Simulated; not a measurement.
# One crystal, many levels of theory: TeMoS (2H monolayer), part 2 of 2

Aim: the gap of TeMoS (2H monolayer) at several levels of theory on one structure, with the time that each takes.

Density functionals, hybrids and G0W0, plane waves, PAW. Known limits of the many-body steps: finite bands, screening cutoff and k mesh; no spin-orbit coupling in G0W0.

So far. Step 2 (LDA on the 6×6×1 mesh): Over mesh and path the gap is 1.191 eV, from k = (0.050, 0.000, 0.000) to k = (0.200, 0.200, 0.000). The least direct gap found is 1.579 eV, at k = (0.333, 0.333, 0.000). On the 6×6×1 mesh alone the same run gives 1.223 eV, so that mesh misses an edge of LDA: 1.223 − 1.191 = +0.032 eV. The program's warnings for this run: xc potential rough in thin density.

## 4. HSE06 on the 6×6×1 mesh

HSE06 mixes in a quarter of exact exchange at short range.

This step: DFT, HSE06, plane waves, PAW; PAW set soft_1.

File input.yaml:

```yaml
crystal:
  lattice:
    - [3.2925139257, 0.0, 0.0]
    - [-1.6462569628, 2.851400702, 0.0]
    - [0.0, 0.0, 29.9]
  atoms:
    - { symbol: Mo, position: [0.3333333333, 0.6666666667, 0.5071447089] }
    - { symbol: S, position: [0.6666666667, 0.3333333333, 0.5560503615] }
    - { symbol: Te, position: [0.6666666667, 0.3333333333, 0.4439496385] }
  periodic: [true, true, false]
kpoints:
  mp_grid: { grid: [6, 6, 1] }
  band_path:
    path:
      - [0.0, 0.0, 0.0]
      - [0.5, 0.0, 0.0]
      - [0.3333333333, 0.3333333333, 0.0]
      - [0.05, 0.0, 0.0]
      - [0.2, 0.2, 0.0]
    npoints: 1
hamiltonian:
  xc: hse06
  pseudopotentials: { kind: paw, paw: { folder: soft_1 } }
scf:
  occupations: { method: fixed }
  n_extra_bands: 5
output:
  eigenvalues: true
  write_density: true
  write_potential: true
  elf: true
  volumetric_format: npy
```

Started as:

```bash
$ dft run input.yaml --threads 4 --pin off --max-ram 17510MiB --backend cpu --events-out ev --progress --plain --runs-dir out
```

Numbers of over 12 decimals in the logs are rounded to 6 here.

The log of the run:

```text
[...]
davidson cushion auto → on  (no smearing: the cushion is to keep the highest requested band from converging to the state above it; pin scf.eigensolver.cushion to override)
Crystal: 3 atoms, lattice volume = 280.709 Å³
Basis set: ecut = 420 eV, 5583 PW (Γ)
Bands: 23, of which v1, the nominal top of the filled ones, is band 18 counted from 1 (17 counted from 0)
Symmetry: 6 space group operations
[...]
k-points: 7 of 36 (time reversal used)
[...]
k-point 0: bands = [... 14 lower, -8.5610, -6.6285, -6.6285, -5.5768, -2.1348, -2.1348, -1.3074, -0.8975, ... 1 higher]
  k-point 1: bands = [... 14 lower, -8.5158, -7.2223, -6.8883, -5.8481, -2.9258, -2.2870, -2.1947, -1.1761, ... 1 higher]
  k-point 2: bands = [... 14 lower, -8.8357, -7.8855, -6.6634, -6.5325, -3.5712, -2.9999, -1.6419, -0.8115, ... 1 higher]
  k-point 6: bands = [... 14 lower, -9.5249, -9.2127, -8.0058, -5.8958, -3.8365, -2.7353, -1.7771, -0.1366, ... 1 higher]
  the weakly bound empty levels are not read free of the cell's end (exact_exchange)
[key lines of the parts left out:]
Free energy (F): -12846.580618 eV
Fermi energy:    -5.576812 eV
```

Elapsed: 56 s, on 4 threads of Arm Neoverse V2, shared host; peak memory 3.8 GiB.

Numbers from this step:

* gap: 1.708 eV
* valence top at: Γ
* conduction bottom at: k = (0.200, 0.200, 0.000)
* least direct gap: 2.059 eV
* ionisation potential (top face): 6.378 eV
* electron affinity (top face): 4.670 eV
* exact-exchange fraction: 0.25

Over mesh and listed points the gap is 1.708 eV, from k = Γ to k = (0.200, 0.200, 0.000). The least direct gap found is 2.059 eV, at k = (0.333, 0.333, 0.000). On the 6×6×1 mesh alone the same run gives 1.740 eV, so that mesh misses an edge of HSE06: 1.740 − 1.708 = +0.032 eV. HSE06 against LDA: 1.708 − 1.191 = +0.517 eV. Mesh, set of files and cutoff are the same, but the valence top lies at another k point, so this need not be the shift of one pair of states. The program's warnings for this run: metallic iterate; xc potential rough in thin density.

## 5. G0W0@LDA, 6×6×1 mesh, 414 empty bands, screening to 75 eV, PAW set soft_1 files

G0W0 replaces the xc potential by a self-energy built once from the orbitals of the start. Levels are corrected in the window of bands that the input names, at points of the mesh.

This step: G0W0 on LDA, plane waves, PAW; PAW set soft_1.

File input.yaml:

```yaml
crystal:
  lattice:
    - [3.2925139257, 0.0, 0.0]
    - [-1.6462569628, 2.851400702, 0.0]
    - [0.0, 0.0, 29.9]
  atoms:
    - { symbol: Mo, position: [0.3333333333, 0.6666666667, 0.5071447089] }
    - { symbol: S, position: [0.6666666667, 0.3333333333, 0.5560503615] }
    - { symbol: Te, position: [0.6666666667, 0.3333333333, 0.4439496385] }
  periodic: [true, true, false]
kpoints:
  mp_grid: { grid: [6, 6, 1] }
hamiltonian:
  xc: lda
  pseudopotentials: { kind: paw, paw: { folder: soft_1 }, xc_functional: pbe }
scf:
  occupations: { method: fixed }
  convergence: { dr2_threshold: 1.0e-10 }
gw:
  n_empty_bands: 414
  ecut_chi: 75.0
  qp_bands: [v2, c2]
  qp_kpoints: band_edges
  screening: { model: contour_deformation }
```

The log of the run:

```text
[...]
Crystal: 3 atoms, lattice volume = 280.709 Å³
Basis set: ecut = 420 eV, 5583 PW (Γ)
Bands: 22, of which v1, the nominal top of the filled ones, is band 18 counted from 1 (17 counted from 0)
Symmetry: 6 space group operations
[...]
k-points: 7 of 36 (time reversal used)
[...]
1    20     -2.8684   -13.4296    -4.1969   -18.4071  0.7048    -2.0633    -2.0878  root
[...]
6    17     -7.4980   -19.0781     2.2023   -16.8125  0.6924    -7.5616    -7.5614  root
     6    18     -5.7697   -18.3761     0.3702   -18.2429  0.7100    -5.5339    -5.5326  root
     6    19     -4.1912   -15.5984    -3.8272   -20.2770  0.7022    -3.3115    -3.3398  root
     6    20     -3.2019   -13.3605    -4.0162   -18.1537  0.7125    -2.3980    -2.4249  root
[key lines of the parts left out:]
SCF converged after 15 iterations
Free energy (F): -12541.274643 eV
Fermi energy:    -5.414084 eV
```

Elapsed: 2.6 min, on 4 threads; peak memory 3.7 GiB; 9.9 min of CPU time.

This step gave:

```yaml
bands_summed: 432
plane_waves_in_the_screening_matrix: 421
g0w0_gap_over_the_corrected_points: 1.904 eV
k_of_the_valence_top: 0, 0, 0
k_of_the_conduction_bottom: 0.1667, 0.1667, 0
starting_gap_on_the_mesh: 1.223 eV
z_at_the_valence_top: 0.7080
z_at_the_conduction_bottom: 0.7226
least_direct_g0w0_gap_over_the_corrected_points: 2.193 eV
```

Over all 7 irreducible mesh points the G0W0 gap is 1.904 eV, from k = Γ to k = (0.167, 0.167, 0.000). The LDA gap of this run on the mesh is 1.223 eV. Other states bound it: the two that bound the G0W0 gap lie 1.229 eV apart in LDA, so state for state the correction is 1.904 − 1.229 = +0.675 eV, while gap against gap it is 1.904 − 1.223 = +0.681 eV.

## 6. The ladder

Each gap is the least one over the points named; times are wall times on shared hosts, not benchmarks. A G0W0 time includes the run's own self-consistent start. Runs with listed points see these and the mesh alone, so an edge that moves elsewhere is missed. Rows marked * are further runs, not shown as steps, whose inputs differ from the G0W0 step on the same start in the columns given; solver thresholds can differ too.

```tsv
level	mesh	files, cutoff	bands summed, screening	points	gap (eV)	valence top	conduction bottom	least direct gap (eV)	time
LDA	6×6×1	soft_1 PAW, 420 eV	-	mesh and path	1.191	(0.050, 0.000, 0.000)	(0.200, 0.200, 0.000)	1.579	3.3 s
LDA+SOC	6×6×1	soft_1 PAW, 420 eV	-	mesh and listed points	1.165	(0.050, 0.000, 0.000)	(0.200, 0.200, 0.000)	1.465	9.9 s
HSE06	6×6×1	soft_1 PAW, 420 eV	-	mesh and listed points	1.708	Γ	(0.200, 0.200, 0.000)	2.059	56 s
G0W0@LDA*	6×6×1	soft_1 PAW, 420 eV	185, 41 eV	all 7 irreducible mesh points	1.894	Γ	(0.167, 0.167, 0.000)	2.189	33 s
G0W0@LDA	6×6×1	soft_1 PAW, 420 eV	432, 75 eV	all 7 irreducible mesh points	1.904	Γ	(0.167, 0.167, 0.000)	2.193	2.6 min
```

## 7. Outcome

```yaml
lda_over_mesh_and_path: 1.191 eV
lda_soc_over_mesh_and_listed_points: 1.165 eV
hse06_over_mesh_and_listed_points: 1.708 eV
g0w0_lda_432_bands_6x6x1_over_all_7_irreducible_mesh_points: 1.904 eV
known_limits: finite bands, screening cutoff and k mesh; no spin-orbit coupling in G0W0
```

In words: The rows run from 1.165 eV (LDA+SOC) to 1.904 eV (G0W0@LDA (432 bands, 6×6×1)). They differ in bands and screening cutoff of G0W0 and the points over which the gap was sought as well as in level, so only pairs that share these are like for like. LDA+SOC against LDA: 1.165 − 1.191 = −0.026 eV, with the same mesh, set of files (read in its fully relativistic form for the spin-orbit run) and cutoff, and both edges at the same k points. The spin-orbit run sees mesh and listed points alone, so its gap is an upper bound: the coupling can move an edge off these points, the more so as this crystal has no centre of inversion, and the change over the zone, its sign included where it is small, is not known. G0W0@LDA (432 bands, 6×6×1) moves the gap of its own start on the mesh by 1.904 − 1.223 = +0.681 eV, with other states at the edges (they lie 1.229 eV apart at the start). Over mesh and path, LDA puts the valence top at k = (0.050, 0.000, 0.000) and conduction bottom at k = (0.200, 0.200, 0.000), where no G0W0 correction was computed. The G0W0 gap over the whole zone is therefore not known from this run; at its settings it can only be equal to or under the 1.904 eV found, and no correction is carried over from another point. For the start itself the gap is 1.191 eV over mesh and path and 1.223 eV on the mesh of the G0W0 run. What spin-orbit coupling does to the G0W0 levels was not computed, so no sum with the G0W0 gap is formed. For G0W0@LDA: from 185 bands and 41 eV to 432 bands and 75 eV the gap moves by 1.904 − 1.894 = +0.010 eV; bands and screening cutoff rise together, so their parts are not told apart. Two runs can't test a law of convergence, so the limit is not known. The G0W0 runs are scalar-relativistic. No pair of G0W0 runs that differ in the mesh alone is shown (6×6×1 is a supercell whose nearest images lie 20 Å apart), so the error from the mesh is not known here. G0W0 is shown with one set of atomic data (soft_1 PAW), so the error from the files is not known here.

[Paths, hosts, dates, memory and timing lines, banners, echoed tables and standing remarks are left out of the program output.]

[Logs are printed without paths, hosts, clocks, repeated set-up lines and the standing remarks that a program may print on its own settings, such as how far it seeks lower states.]

[Runs of the session that timed out or met a known fault of the program may be left out.]

[Cells called generated may have been cut or substituted from an entry of the Crystallography Open Database or the Materials Project.]

[Hosts, paths, dates, database ids (printed as entryN), source tags and the programs' standing remarks are cut or masked in the printed files.]
